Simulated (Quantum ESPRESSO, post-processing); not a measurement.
# 1T-BiTeBr, 1 layer, stepped through biaxial strain, part 10 of 10

Wanted: a table for 1T-BiTeBr, 1 layer against biaxial strain, and what can be fitted to it.

Quantum ESPRESSO 7.5; plane-wave DFT, PBE, GBRV ultrasoft pseudopotentials.

So far. Step 15 (Relaxing the ions, 4 %): The relaxation lowers the energy by 11 meV an atom.

### 16. SCF with pw.x, 4 %

File m8.scf.in:

```
&control
  prefix = 'm8.scf'
  outdir = './out'
  pseudo_dir = './pseudo'
  calculation = 'scf'
  tprnfor = .true.
  tefield = .true.
  dipfield = .true.
/
&system
  ibrav = 0
  nat = 3
  ntyp = 3
  ecutwfc = 40
  ecutrho = 200
  occupations = 'smearing'
  smearing = 'fd'
  degauss = 0.002
  edir = 3
  emaxpos = 0.97
  eopreg = 0.04
  eamp = 0.0
  nbnd = 18
/
&electrons
  conv_thr = 1e-09
  mixing_beta = 0.4
  electron_maxstep = 120
  mixing_mode = 'plain'
/
ATOMIC_SPECIES
  Br  79.9040  br_pbe_v1.4.uspp.F.UPF
  Bi  208.9804  bi_pbe_v1.uspp.F.UPF
  Te  127.6000  te_pbe_v1.uspp.F.UPF
CELL_PARAMETERS angstrom
  4.51722222640000 0.00000000000000 0.00000000000000
  -2.25861111320000 3.91202920264000 0.00000000000000
  0.00000000000000 0.00000000000000 18.11082310000000
ATOMIC_POSITIONS crystal
  Br  0.666666666700 0.333333333300 0.404123999300
  Bi  0.000000000000 0.000000000000 0.499346104700
  Te  0.333333333300 0.666666666700 0.591489495200
K_POINTS automatic
  12 12 1 0 0 0
```

Started as:

```console
> OMP_NUM_THREADS=1 mpirun -n 4 pw.x -nk 4 -in m8.scf.in > m8.scf.out
```

Log:

```text
[banner, memory and clock lines left out]
Program PWSCF v.7.5 starts
[...]
number of electrons       =        28.00
     number of Kohn-Sham states=           18
     kinetic-energy cutoff     =      40.0000  Ry
     charge density cutoff     =     200.0000  Ry
[...]
number of k points=    74  Fermi-Dirac smearing, width (Ry)=  0.0020
[...]
Dense  grid:   103181 G-vectors     FFT dimensions: (  40,  40, 160)
[...]
negative rho (up, down):  4.745E-02 0.000E+00
[...]
Starting wfcs are   17 randomized atomic wfcs +    1 random wfcs
[...]
negative rho (up, down):  4.499E-02 0.000E+00
[...]
estimated scf accuracy    <       0.39654871 Ry
[...]
negative rho (up, down):  4.536E-02 0.000E+00
[...]
estimated scf accuracy    <       0.90393488 Ry
[...]
negative rho (up, down):  4.537E-02 0.000E+00
[...]
estimated scf accuracy    <       0.20975923 Ry
[...]
negative rho (up, down):  4.534E-02 0.000E+00
[...]
estimated scf accuracy    <       0.00748678 Ry
[...]
negative rho (up, down):  4.554E-02 0.000E+00
[...]
estimated scf accuracy    <       0.00087621 Ry
[...]
negative rho (up, down):  4.555E-02 0.000E+00
[...]
estimated scf accuracy    <       0.00032066 Ry
[...]
negative rho (up, down):  4.556E-02 0.000E+00
[...]
estimated scf accuracy    <       0.00003043 Ry
[...]
negative rho (up, down):  4.556E-02 0.000E+00
[...]
estimated scf accuracy    <       0.00001035 Ry
[...]
negative rho (up, down):  4.556E-02 0.000E+00
[...]
estimated scf accuracy    <       0.00000104 Ry
[...]
negative rho (up, down):  4.556E-02 0.000E+00
[...]
estimated scf accuracy    <       0.00000019 Ry
[...]
negative rho (up, down):  4.556E-02 0.000E+00
[...]
estimated scf accuracy    <       0.00000002 Ry
[...]
negative rho (up, down):  4.556E-02 0.000E+00
[...]
estimated scf accuracy    <          1.9E-09 Ry
[...]
negative rho (up, down):  4.556E-02 0.000E+00
[...]
Total length         32.8555 bohr
[...]
estimated scf accuracy    <          1.3E-09 Ry
[...]
negative rho (up, down):  4.556E-02 0.000E+00
[...]
Computed dipole along edir(3) :
        Dipole                0.1263 Ry au,          0.3211 Debye
        Dipole field          0.0007 Ry au,
        Potential amp.       -0.0483 Ry
        Total length         32.8555 bohr
[...]
the Fermi energy is    -1.9882 ev
!    total energy              =    -258.72463069 Ry
     estimated scf accuracy    <          3.5E-11 Ry
     smearing contrib. (-TS)   =      -0.00000000 Ry
     internal energy E=F+TS    =    -258.72463069 Ry
[...]
one-electron contribution =    -573.79080721 Ry
     hartree contribution      =     292.45343143 Ry
     xc contribution           =    -105.06640604 Ry
     ewald contribution        =     127.67905826 Ry
     electric field correction =       0.00009287 Ry
     convergence has been achieved in  14 iterations
     negative rho (up, down):  4.556E-02 0.000E+00
[...]
Total force =     0.000830     Total SCF correction =     0.000017
[...]
```

Wall time 71 s (4 MPI ranks of Arm Neoverse V2, shared host); peak memory 0.73 GiB.

Read from the output:

* free energy: -3520.1279 eV
* Fermi energy: -1.988 eV
* dipole along the normal: 0.06685 e·Å
* valence top, on the run's zero: -2.646 eV
* conduction bottom, on the run's zero: -1.336 eV
* gap by band count: 1.310 eV

### 17. Self-consistent run, 4 %

Level of this step: plane-wave DFT, PBE, PseudoDojo fully relativistic norm-conserving pseudopotentials (Quantum ESPRESSO 7.5).

File m8.soc.in:

```
&control
  prefix = 'm8.soc'
  outdir = './out'
  pseudo_dir = './pseudo'
  calculation = 'scf'
  tprnfor = .true.
/
&system
  ibrav = 0
  nat = 3
  ntyp = 3
  ecutwfc = 68
  ecutrho = 272
  occupations = 'smearing'
  smearing = 'fd'
  degauss = 0.002
  noncolin = .true.
  lspinorb = .true.
  nbnd = 44
/
&electrons
  conv_thr = 1e-07
  mixing_beta = 0.4
  electron_maxstep = 120
  mixing_mode = 'plain'
/
ATOMIC_SPECIES
  Br  79.9040  Br.dojo-fr-pbe-0.4-standard.upf
  Bi  208.9804  Bi.dojo-fr-pbe-0.4-standard.upf
  Te  127.6000  Te.dojo-fr-pbe-0.4-standard.upf
CELL_PARAMETERS angstrom
  4.51722222640000 0.00000000000000 0.00000000000000
  -2.25861111320000 3.91202920264000 0.00000000000000
  0.00000000000000 0.00000000000000 18.11082310000000
ATOMIC_POSITIONS crystal
  Br  0.666666666700 0.333333333300 0.404123999300
  Bi  0.000000000000 0.000000000000 0.499346104700
  Te  0.333333333300 0.666666666700 0.591489495200
K_POINTS automatic
  6 6 1 0 0 0
```

Started as:

```console
> OMP_NUM_THREADS=1 mpirun -n 4 pw.x -nk 2 -in m8.soc.in > m8.soc.out
```

Log:

```text
[banner, memory and clock lines left out]
Program PWSCF v.7.5 starts
[...]
Message from routine setup:
[...]
number of electrons       =        38.00
     number of Kohn-Sham states=           44
     kinetic-energy cutoff     =      68.0000  Ry
     charge density cutoff     =     272.0000  Ry
[...]
number of k points=     7  Fermi-Dirac smearing, width (Ry)=  0.0020
[...]
Dense  grid:   163787 G-vectors     FFT dimensions: (  45,  45, 180)
[...]
negative rho (up, down):  6.411E-05 0.000E+00
     Starting wfcs are   44 randomized atomic wfcs
[...]
negative rho (up, down):  3.309E-05 0.000E+00
[...]
estimated scf accuracy    <       0.09937621 Ry
[...]
negative rho (up, down):  2.231E-05 0.000E+00
[...]
estimated scf accuracy    <       0.03026569 Ry
[...]
negative rho (up, down):  1.703E-05 0.000E+00
[...]
estimated scf accuracy    <       0.02947702 Ry
[...]
negative rho (up, down):  4.060E-06 0.000E+00
[...]
estimated scf accuracy    <       0.00194152 Ry
[...]
negative rho (up, down):  3.239E-07 0.000E+00
[...]
estimated scf accuracy    <       0.00025281 Ry
[...]
estimated scf accuracy    <       0.00002433 Ry
[...]
estimated scf accuracy    <       0.00000201 Ry
[...]
estimated scf accuracy    <       0.00000050 Ry
[...]
the Fermi energy is    -1.8054 ev
!    total energy              =    -404.97986216 Ry
     estimated scf accuracy    <       0.00000004 Ry
     smearing contrib. (-TS)   =      -0.00000002 Ry
     internal energy E=F+TS    =    -404.97986214 Ry
[...]
one-electron contribution =   -1070.86731895 Ry
     hartree contribution      =     539.20845617 Ry
     xc contribution           =    -102.53969568 Ry
     ewald contribution        =     229.21869632 Ry
     convergence has been achieved in   9 iterations
[...]
Total force =     0.004986     Total SCF correction =     0.001018
[...]
```

Elapsed: 62 s, on 4 MPI ranks; peak memory 1.2 GiB; 4.1 min of CPU time.

Read from the output:

```
free energy                          : -5510.0317 eV
Fermi energy                         : -1.805 eV
valence top, on the run's zero       : -2.158 eV
conduction bottom, on the run's zero : -1.483 eV
gap by band count                    : 0.6754 eV
```

### 18. The series side by side

The series in one table, energies over the lowest:

| biaxial strain | energy (eV) | gap along the path (eV) | upper vacuum level over the valence top of the mesh (eV) | lower vacuum level over that top (eV) | gap with spin-orbit coupling (eV) |
| --- | --- | --- | --- | --- | --- |
| -4 % | 0.0623 | 1.949 | 5.534 | 6.452 | 0.8434 |
| -3 % | 0.0344 | 1.865 | 5.609 | 6.495 | 0.8519 |
| -2 % | 0.0150 | 1.784 | 5.679 | 6.534 | 0.8568 |
| -1 % | 0.0037 | 1.705 | 5.745 | 6.568 | 0.8367 |
| 0 % | 0.0000 | 1.624 | 5.805 | 6.6 | 0.8028 |
| 1 % | 0.0036 | 1.544 | 5.859 | 6.626 | 0.7652 |
| 2 % | 0.0140 | 1.467 | 5.907 | 6.645 | 0.7245 |
| 3 % | 0.0309 | 1.388 | 5.947 | 6.657 | 0.6795 |
| 4 % | 0.0539 | 1.308 | 5.978 | 6.663 | 0.6314 |

### 19. A check by hand

A parabola through the energies within ±2 % has E = 36.20 eV × ε² -0.021 eV × ε; for the curvature, over A = 16.338 Å² this is 36.20 × 1/16.338 × 16.02 = 35 N/m.

### 20. Outcome

- C11 + C12: 35 N/m
- gap along the path, at -4 % and at 4 %: 1.95, 1.31 eV
- upper vacuum level over the valence top of the mesh, at -4 % and at 4 %: 5.53, 5.98 eV
- lower vacuum level over that top, at -4 % and at 4 %: 6.45, 6.66 eV
- gap with spin-orbit coupling, at -4 % and at 4 %: 0.84, 0.63 eV

The series holds 9 members; C11 + C12: 35 N/m (PBE, GBRV ultrasoft). The energy is lowest near zero strain. From -4 % to 4 % the gap along the path falls from 1.95 to 1.31 eV. From -4 % to 4 % the upper vacuum level over the valence top of the mesh rises from 5.53 to 5.98 eV. From -4 % to 4 % the lower vacuum level over that top rises from 6.45 to 6.66 eV. From -4 % to 4 % the gap with spin-orbit coupling goes from 0.84 to 0.63 eV by way of 0.86 at -2 %. Semilocal gaps are too small; the 1×1 cell can't ripple over many cells under compression as a free sheet would.

[Logs are printed without paths, hosts, clocks, repeated set-up lines and the standing remarks that a program may print on its own settings, such as how far it seeks lower states.]

[Hosts, paths, dates, database ids (printed as entryN), source tags and the programs' standing remarks are cut or masked in the printed files.]

[Maps of the electrostatic potential energy from the unnamed code leave out the sawtooth potential of an applied field or a dipole correction, so their vacuum need not be flat; planar profiles and work functions include it.]
